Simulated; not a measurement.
# Slab bands of 1T-HfTe2, single, part 2 of 2

Aim: the slab bands of 1T-HfTe2, single, with their weight on the outer layers.

Plane-wave DFT, PBE-D3(BJ), built-in PAW (the session's first sound run).

So far, work function, upper face (eV): step 2 (relaxing the slab) 4.77.

## Step 3: Bands and layer weights

This step: plane-wave DFT, PBE, built-in PAW.

The bands of the relaxed layer, with projections on the atoms.

input.yaml

```yaml
crystal:
  lattice:
    - [3.97, 0.0, 0.0]
    - [-1.985, 3.438120853, 0.0]
    - [0.0, 0.0, 21.7931473299]
  atoms:
    - { symbol: Te, position: [0.6666666667, 0.3333333333, 0.4190484777] }
    - { symbol: Hf, position: [0.0, 0.0, 0.5000000001] }
    - { symbol: Te, position: [0.3333333333, 0.6666666667, 0.5809515222] }
kpoints:
  mp_grid: { grid: [12, 12, 1] }
  band_path:
    path: [[0, 0, 0], [0.5, 0, 0], [0.33333333, 0.33333333, 0], [0, 0, 0]]
    npoints: 24
hamiltonian:
  xc: pbe
scf:
  occupations: { method: fermi_dirac, width: 0.05 }
  convergence: { dr2_threshold: 1.0e-09 }
efield:
  axis: 3
  dipole_correction: true
  ramp_position: 0.97
  ramp_width: 0.06
output:
  fatbands: true
  dos: { projected: true, e_range: [-8, 5] }
  write_potential: true
  write_density: true
  volumetric_format: npy
  elf: true
```

The run is started by

```
dft run input.yaml --threads 2 --pin off --max-ram 3072MiB --backend cpu --events-out ev --progress --plain --runs-dir out
```

Numbers of over 12 decimals in the logs are rounded to 6 here.

What it wrote:

```text
[...]
Crystal: 3 atoms, lattice volume = 297.462 Å³
Basis set: ecut = 420 eV, 5869 PW (Γ)
Bands: 35, of which v1, the nominal top of the filled ones, is band 29 counted from 1 (28 counted from 0)
Symmetry: 6 space group operations
k-points: 19 of 144 (time reversal used)
[...]
SCF iter   1: F=—  HF=-29683.735489 eV  |F-HF|=—  |Δ(HF+E_count)|=         —  Δρ=9.32e-4  dr2=1.16e-2  ethr=1.77e-3  p=0.000 e·Å  D=3.45e-10 V/Å  ΔV_dip=-0.00 eV  dr2_dipole=1.01e-8  V_vac-E_F(+/−)=4.59/4.59 eV  ⟨swp⟩=9.1  Hψ=2970  notcnv=0  defer=1
[...]
SCF iter   8: F=-29683.735120 eV  HF=-29683.735120 eV  |F-HF|=1.14e-9  |Δ(HF+E_count)|=   6.74e-9  Δρ=2.74e-7  dr2=2.21e-10  ethr=1.72e-12  p=0.000 e·Å  D=5.24e-8 V/Å  ΔV_dip=-0.00 eV  dr2_dipole=6.51e-14  V_vac-E_F(+/−)=4.74/4.74 eV  ⟨swp⟩=9.7  Hψ=2045  notcnv=0
SCF 1 converged in 8 iterations: F = -29683.735120 eV  dr2 = 2.21e-10
[...]
NSCF: frozen V_eff on 73 k-points
efield: sawtooth ramp at fractional position 0.9700 (kept from the solve that this one continues, or follows in the run), width 0.0600; the density the first Hamiltonian is built on has a dipole p = 0.000 e·Å; the dipole correction subtracts the counter field D = 5.24e-8 V/Å, which shifts the + side's vacuum level by -0.00 eV against the − side's; the planar-averaged density in the ramp window peaks in size at 3.3e-6 e/Å³
[...]
SCF converged after 8 iterations
Free energy (F): -29683.735120 eV
[...]
Internal energy: -29683.727803 eV  (E = F + TS)
E sigma→0 (E₀):  -29683.731461 eV
Entropy (-TS):   -0.007317 eV (-2.439 meV/atom)
Fermi energy:    0.133102 eV
Dipole field:    D = -0.000000 V/Å  (p = -0.000000 e·Å, saw-weighted, corrected)
Work function:   Φ+ = 4.7424 eV   Φ− = 4.7424 eV
[...]
--- Band table (eV; the first three rows and the last of 19) ---
  k-point 0: bands = [... 25 lower, -1.9470, -1.2780, 0.4562, 0.4562, 1.0377, 1.0377, 1.1334, 3.9139, ... 2 higher]
  k-point 1: bands = [... 25 lower, -1.9252, -1.0570, -0.3268, 0.0846, 1.0148, 1.4097, 1.5138, 3.7610, ... 2 higher]
  k-point 2: bands = [... 25 lower, -1.8808, -1.4883, -0.8659, -0.3948, 0.8143, 1.8716, 1.8945, 3.3238, ... 2 higher]
  k-point 18: bands = [... 25 lower, -3.5022, -2.3778, -2.0540, -2.0540, 1.6454, 2.1965, 2.1965, 3.9266, ... 2 higher]
```

Elapsed: 83 s, on 2 threads of Arm Neoverse N1, shared host; peak memory 0.74 GiB.

Numbers from this step:

```yaml
energy_at_zero_smearing: -29683.7315 eV
work_function_upper_face: 4.742 eV
```

The density of states has structure finer than the step of the table below, so its rows give means over 0.25 eV, whole bins alone (the curve runs from -8 to 2 eV). Peaks (eV: height): -3.930: 3.74, -3.630: 19.8, -2.850: 5.64, -2.490: 5.99, -2.270: 8.78, -2.040: 7.70, 0.890: 6.02.

The density of states by energy, zero at the Fermi level; means over each step:

energy (eV), density of states (states/eV a cell) and a bar:
```
    -5.25        0.0 
    -5.00        0.3 ##
    -4.75        1.2 ######
    -4.50        1.8 ##########
    -4.25        2.0 ###########
    -4.00        2.2 ############
    -3.75        2.3 #############
    -3.50        3.8 #####################
    -3.25        1.3 #######
    -3.00        1.6 #########
    -2.75        4.0 ######################
    -2.50        3.3 ##################
    -2.25        5.4 ##############################
    -2.00        4.3 ########################
    -1.75        3.2 ##################
    -1.50        2.9 ################
    -1.25        3.1 #################
    -1.00        2.1 ###########
    -0.75        0.9 #####
    -0.50        0.5 ###
    -0.25        0.3 ##
     0.00        0.5 ###
     0.25        1.1 ######
     0.50        1.4 ########
     0.75        2.4 #############
     1.00        2.0 ###########
     1.25        1.4 ########
     1.50        1.7 #########
     1.75        2.5 ##############
```

Projected DOS per atom over height of the atomic layer and energy from the Fermi level. Layers: Te Hf Te from below.

Ten even steps from '_' (0.00 states/eV) to '@' (1.71 states/eV), each cell a mean:
```
::@@::
__**__
..@@..
__++__
__..__
..__..
==..==
##::##
%%++%%
@@%%@@
##**##
::::::
##--##
==--==
::--::
______
______
______
______
______
______
______
```
Columns: height of the atomic layer (Å) from 9.13 to 12.7; rows upwards: energy from the Fermi level (eV) from -7.96 to 1.95.

Electronic bands along the path, in eV, zero at the Fermi level:

```tsv
point	band 26	band 27	band 28	band 29	band 30	band 31	band 32	band 33
Γ	-2.08	-1.41	0.32	0.32	0.90	0.90	1.00	3.78
halfway	-2.64	-2.01	-1.11	-0.87	0.39	2.04	2.06	3.28
M	-2.59	-2.21	-1.84	-1.08	0.00	2.40	2.45	3.54
halfway	-2.67	-2.44	-2.22	-1.92	0.91	2.27	2.35	3.51
K	-3.64	-2.51	-2.19	-2.19	1.51	2.06	2.06	3.79
halfway	-2.85	-2.10	-1.73	-1.09	1.02	1.50	2.44	3.14
Γ	-2.08	-1.41	0.32	0.32	0.90	0.90	1.00	3.78
```

Valence density in the ca plane at fractional y = 0.000, with atoms of Hf within 0.2 Å of it. It is the smooth field of the valence electrons, not physical close to the nuclei.

Ten steps, logarithmic in the rise over the least value, from '0' (0 e/Å³) to '9' (29 e/Å³), each cell a mean:
```
00000000000000000000014798620000000000000000
00000000000000000000012465310000000000000000
00000000000000000001111111111100000000000000
00000000000000000011111000111110000000000000
00000000000000000011111000111111000000000000
00000000000000000011111000111111000000000000
00000000000000000001111111111110000000000000
00000000000000000000111233211000000000000000
00000000000000000000013687510000000000000000
00000000000000000000014899620000000000000000
```
Columns run along c (16.0 Å, from fractional 0.09 to 0.83 of the cell), rows up along a (4.0 Å). Atoms in or near the plane, at fractional coordinates: Hf at (0.50, 0.00).

ELF in the ca plane at fractional y = 0.000, with atoms of Hf within 0.2 Å of it. It is the smooth field of the valence electrons, not physical close to the nuclei.

Ten even steps from '0' (0.00) to '9' (0.83), each cell a mean:
```
00000000000000000011115999821110000000000000
00000000000000001234422687423432100000000000
00000000000000023567763111247766421000000000
00000000000000246777786312577778753100000000
00000000000001357877777534677678864200000000
00000000000001357887777423677778864200000000
00000000000000135677775211367777642000000000
00000000000000012345642344235654210000000000
00000000000000000112214899611221000000000000
00000000000000000001105999820110000000000000
```
Columns run along c (16.0 Å, from fractional 0.09 to 0.83 of the cell), rows up along a (4.0 Å). Atoms in or near the plane, at fractional coordinates: Hf at (0.50, 0.00).

Electrostatic potential energy in the ca plane at fractional y = 0.000, with atoms of Hf within 0.2 Å of it. With pseudopotentials it is smooth inside the atoms' cores, unlike the true potential.

Ten even steps from '0' (-31 eV) to '9' (5 eV), each cell a mean:
```
99999999999999999999861000047999999999999999
99999999999999999999875100368999999999999999
99999999999999999998887655788899999999999999
99999999999999999987788888888788999999999999
99999999999999999876788999987678999999999999
99999999999999999887788888887778999999999999
99999999999999999988888777888889999999999999
99999999999999999999886422578999999999999999
99999999999999999999873000158999999999999999
99999999999999999999861000047999999999999999
```
Columns run along c (16.0 Å, from fractional 0.09 to 0.83 of the cell; values clipped at the 3rd and 97th percentile), rows up along a (4.0 Å). Atoms in or near the plane, at fractional coordinates: Hf at (0.50, 0.00).

The work function of the upper face is 4.74 eV.

## Step 4: With spin-orbit coupling

This step: plane-wave DFT, PBE, fully relativistic PAW with spin-orbit coupling.

Heavy atoms split their bands by spin-orbit coupling, so the bands are run again with fully relativistic files.

input.yaml, the sections that differ from step 3:

```yaml
hamiltonian:
  xc: pbe
  pseudopotentials: { kind: paw_fr }
magnetization:
  noncollinear: true
  spin_orbit: true
scf:
  occupations: { method: fermi_dirac, width: 0.05 }
  convergence: { dr2_threshold: 1.0e-08 }
output:
  fatbands: true
  write_potential: true
  write_density: true
  volumetric_format: npy
kpoints:
  mp_grid: { grid: [12, 12, 1] }
  band_path:
    path: [[0, 0, 0], [0.5, 0, 0], [0.33333333, 0.33333333, 0], [0, 0, 0]]
    npoints: 14
# crystal, efield: as in step 3
```

What it wrote:

```text
[...]
non-collinear run that drives no moment, with spin-orbit: no starting moment large enough to seed its density (crystal.atoms[].spin), no starting occupations that ask for one, no magnetisation constraint and no magnetic field, so the semilocal B_xc is pinned to zero
Crystal: 3 atoms, lattice volume = 297.462 Å³
Basis set: ecut = 420 eV, 5869 PW (Γ)
Bands: 70, of which v1, the nominal top of the filled ones, is band 58 counted from 1 (57 counted from 0)
Symmetry: 6 space group operations + 6 with time reversal
k-points: 19 of 144 (time reversal used)
Projection manifold: j_resolved (fully-relativistic pseudo-atomic orbitals)
[...]
SCF iter   1: F=—  HF=-29708.097186 eV  |F-HF|=—  |Δ(HF+E_count)|=         —  Δρ=1.65e-2  dr2=1.18e0  dr2_m=0.00e0 (ungated)  ethr=2.06e-3  |M|=0.00e0 ∫|m|=0.00e0 μB  |m|>n=0.0e0 m-floor=0.0e0 τ_xc=0.0e0  β_m=1.00  p=0.000 e·Å  D=3.93e-14 V/Å  ΔV_dip=-0.00 eV  dr2_dipole=3.55e-10  V_vac-E_F(+/−)=5.46/5.46 eV  ⟨swp⟩=2.1  Hψ=8219  notcnv=0
[...]
spin=Noncollinear: LDOS preconditioning applied to the charge; magnetization (m_x, m_y, m_z) channels mix plain (no charge-response kernel on spin).
SCF iter   2: F=—  HF=-29708.134968 eV  |F-HF|=—  |Δ(HF+E_count)|=   3.78e-2  Δρ=1.30e-2  dr2=8.94e-1  dr2_m=0.00e0 (ungated)  ethr=2.04e-3  |M|=0.00e0 ∫|m|=0.00e0 μB  |m|>n=0.0e0 m-floor=0.0e0 τ_xc=0.0e0  β_m=0.79  p=-0.000 e·Å  D=-4.51e-5 V/Å  ΔV_dip=0.00 eV  dr2_dipole=5.34e-8  V_vac-E_F(+/−)=4.32/4.32 eV  ⟨swp⟩=4.9  Hψ=3563  notcnv=0  defer=36
[...]
SCF iter   9: F=-29707.809941 eV  HF=-29707.809941 eV  |F-HF|=6.13e-9  |Δ(HF+E_count)|=   2.10e-7  Δρ=6.71e-7  dr2=1.06e-9  dr2_m=0.00e0 (ungated)  ethr=1.72e-11  |M|=0.00e0 ∫|m|=0.00e0 μB  |m|>n=0.0e0 m-floor=0.0e0 τ_xc=0.0e0  p=-0.000 e·Å  D=-1.54e-7 V/Å  ΔV_dip=0.00 eV  dr2_dipole=1.19e-12  V_vac-E_F(+/−)=4.68/4.68 eV  ⟨swp⟩=13.8  Hψ=5190  notcnv=0
SCF 1 converged in 9 iterations: F = -29707.809941 eV  dr2 = 1.06e-9
[...]
SCF converged after 9 iterations
Magnetization: |M| = 0.0000 μB,  M = (+0.0000, +0.0000, +0.0000) μB
Absolute magnetization: 0.0000 μB (∫|m|)
  site 0: m = (+0.0000, +0.0000, +0.0000) μB, |m| = 0.0000 μB  (R = 1.19 Å)
  site 1: m = (+0.0000, +0.0000, +0.0000) μB, |m| = 0.0000 μB  (R = 1.19 Å)
  site 2: m = (+0.0000, +0.0000, +0.0000) μB, |m| = 0.0000 μB  (R = 1.19 Å)
Free energy (F): -29707.809941 eV
[...]
Internal energy: -29707.801212 eV  (E = F + TS)
E sigma→0 (E₀):  -29707.805577 eV
Entropy (-TS):   -0.008729 eV (-2.910 meV/atom)
Fermi energy:    0.193650 eV
Dipole field:    D = 0.000001 V/Å  (p = 0.000002 e·Å, saw-weighted, corrected)
Work function:   Φ+ = 4.6770 eV   Φ− = 4.6771 eV
[...]
--- Band table (eV; the first three rows and the last of 19) ---
  k-point 0: bands = [... 54 lower, 0.1988, 0.1988, 0.8237, 0.8237, 0.9441, 0.9441, 1.0812, 1.0812, ... 8 higher]
  k-point 1: bands = [... 54 lower, -0.3078, -0.3078, 0.2135, 0.2135, 1.0322, 1.0322, 1.3903, 1.3903, ... 8 higher]
  k-point 2: bands = [... 54 lower, -0.8669, -0.8669, -0.2712, -0.2712, 0.8412, 0.8412, 1.8088, 1.8088, ... 8 higher]
  k-point 18: bands = [... 54 lower, -2.0309, -2.0309, -2.0036, -2.0036, 1.6575, 1.6575, 2.1018, 2.1018, ... 8 higher]
```

Wall time 6.7 min (2 threads); peak memory 1.6 GiB; 13 min of CPU time.

This step gave:

```
energy at zero smearing   : -29707.8056 eV
work function, upper face : 4.677 eV
```

The electronic bands at the labelled points (eV, zero at the Fermi level):

```tsv
point	band 55	band 56	band 57	band 58	band 59	band 60	band 61	band 62
Γ	0.01	0.01	0.63	0.63	0.75	0.75	0.89	0.89
halfway	-1.31	-1.31	-0.76	-0.76	0.36	0.36	1.91	1.91
M	-2.03	-2.03	-1.03	-1.03	-0.03	-0.03	2.27	2.27
halfway	-2.31	-2.31	-1.87	-1.87	0.87	0.87	2.15	2.15
K	-2.22	-2.22	-2.20	-2.20	1.46	1.46	1.91	1.91
halfway	-1.82	-1.82	-1.08	-1.08	0.97	0.97	1.47	1.47
Γ	0.01	0.01	0.63	0.63	0.75	0.75	0.89	0.89
```

The work function of the upper face is 4.68 eV.

## Step 5: Close to the zone centre

A Rashba splitting shows at small k, so a short path out of the zone centre is sampled finely.

input.yaml: that of step 4 with these lines changed.

```diff
@@ -30,4 +30,2 @@
   mp_grid: { grid: [12, 12, 1] }
-  band_path:
-    path: [[0, 0, 0], [0.5, 0, 0], [0.33333333, 0.33333333, 0], [0, 0, 0]]
-    npoints: 14
+  band_path: { path: [[0, 0, 0], [0.1642, 0, 0]], npoints: 30 }
```

What it wrote:

```text
[...]
Crystal: 3 atoms, lattice volume = 297.462 Å³
Basis set: ecut = 420 eV, 5869 PW (Γ)
Bands: 70, of which v1, the nominal top of the filled ones, is band 58 counted from 1 (57 counted from 0)
Symmetry: 6 space group operations + 6 with time reversal
k-points: 19 of 144 (time reversal used)
Projection manifold: j_resolved (fully-relativistic pseudo-atomic orbitals)
[...]
SCF iter   9: F=-29707.809941 eV  HF=-29707.809941 eV  |F-HF|=6.13e-9  |Δ(HF+E_count)|=   2.10e-7  Δρ=6.71e-7  dr2=1.06e-9  dr2_m=0.00e0 (ungated)  ethr=1.72e-11  |M|=0.00e0 ∫|m|=0.00e0 μB  |m|>n=0.0e0 m-floor=0.0e0 τ_xc=0.0e0  p=-0.000 e·Å  D=-1.54e-7 V/Å  ΔV_dip=0.00 eV  dr2_dipole=1.19e-12  V_vac-E_F(+/−)=4.68/4.68 eV  ⟨swp⟩=13.8  Hψ=5190  notcnv=0
SCF 1 converged in 9 iterations: F = -29707.809941 eV  dr2 = 1.06e-9
[...]
SCF converged after 9 iterations
Magnetization: |M| = 0.0000 μB,  M = (+0.0000, +0.0000, +0.0000) μB
Absolute magnetization: 0.0000 μB (∫|m|)
  site 0: m = (+0.0000, +0.0000, +0.0000) μB, |m| = 0.0000 μB  (R = 1.19 Å)
  site 1: m = (+0.0000, +0.0000, +0.0000) μB, |m| = 0.0000 μB  (R = 1.19 Å)
  site 2: m = (+0.0000, +0.0000, +0.0000) μB, |m| = 0.0000 μB  (R = 1.19 Å)
Free energy (F): -29707.809941 eV
[...]
Internal energy: -29707.801212 eV  (E = F + TS)
E sigma→0 (E₀):  -29707.805577 eV
Entropy (-TS):   -0.008729 eV (-2.910 meV/atom)
Fermi energy:    0.193650 eV
Dipole field:    D = 0.000001 V/Å  (p = 0.000002 e·Å, saw-weighted, corrected)
Work function:   Φ+ = 4.6770 eV   Φ− = 4.6771 eV
[...]
--- Band table (eV; the first three rows and the last of 19) ---
  k-point 0: bands = [... 54 lower, 0.1988, 0.1988, 0.8237, 0.8237, 0.9441, 0.9441, 1.0812, 1.0812, ... 8 higher]
  k-point 1: bands = [... 54 lower, -0.3078, -0.3078, 0.2135, 0.2135, 1.0322, 1.0322, 1.3903, 1.3903, ... 8 higher]
  k-point 2: bands = [... 54 lower, -0.8669, -0.8669, -0.2712, -0.2712, 0.8412, 0.8412, 1.8088, 1.8088, ... 8 higher]
  k-point 18: bands = [... 54 lower, -2.0309, -2.0309, -2.0036, -2.0036, 1.6575, 1.6575, 2.1018, 2.1018, ... 8 higher]
```

Wall time 5.5 min (2 threads); peak memory 1.6 GiB.

The electronic bands at the labelled points (eV, zero at the Fermi level):

```tsv
point	band 55	band 56	band 57	band 58	band 59	band 60	band 61	band 62
Γ	0.01	0.01	0.63	0.63	0.75	0.75	0.89	0.89
halfway	-0.49	-0.49	0.03	0.03	0.84	0.84	1.19	1.19
end	-1.05	-1.05	-0.45	-0.45	0.66	0.66	1.60	1.60
```

The levels on this short path go into the next step.

## Step 6: Summary of results

| Item | Value |
| --- | --- |
| work function | 4.74 eV |

What this shows: The slab is too thin to part surface from interior; its bands cross the Fermi level. The slab has an inversion centre, so with spin-orbit coupling every level stays doubly degenerate, and a Rashba splitting of one face can't be read off as a split pair. The in-plane lattice is held at a typed value, so part of the relaxation answers the strain against the functional's own lattice constant. Image-potential states are missing at this level, since the potential falls off too fast in the vacuum.

[Logs are printed without paths, hosts, clocks, repeated set-up lines and the standing remarks that a program may print on its own settings, such as how far it seeks lower states.]

[Hosts, paths, dates, database ids (printed as entryN), source tags and the programs' standing remarks are cut or masked in the printed files.]

[Maps of the electrostatic potential energy from the program leave out the sawtooth potential of an applied field or a dipole correction, so their vacuum need not be flat; planar profiles and work functions include it.]

[The density of states shown here was stored with 400 of the rows of the run's finer table, so its peaks can read low, often by over a quarter, or be missed, and its means over a window can be off by a tenth or more.]
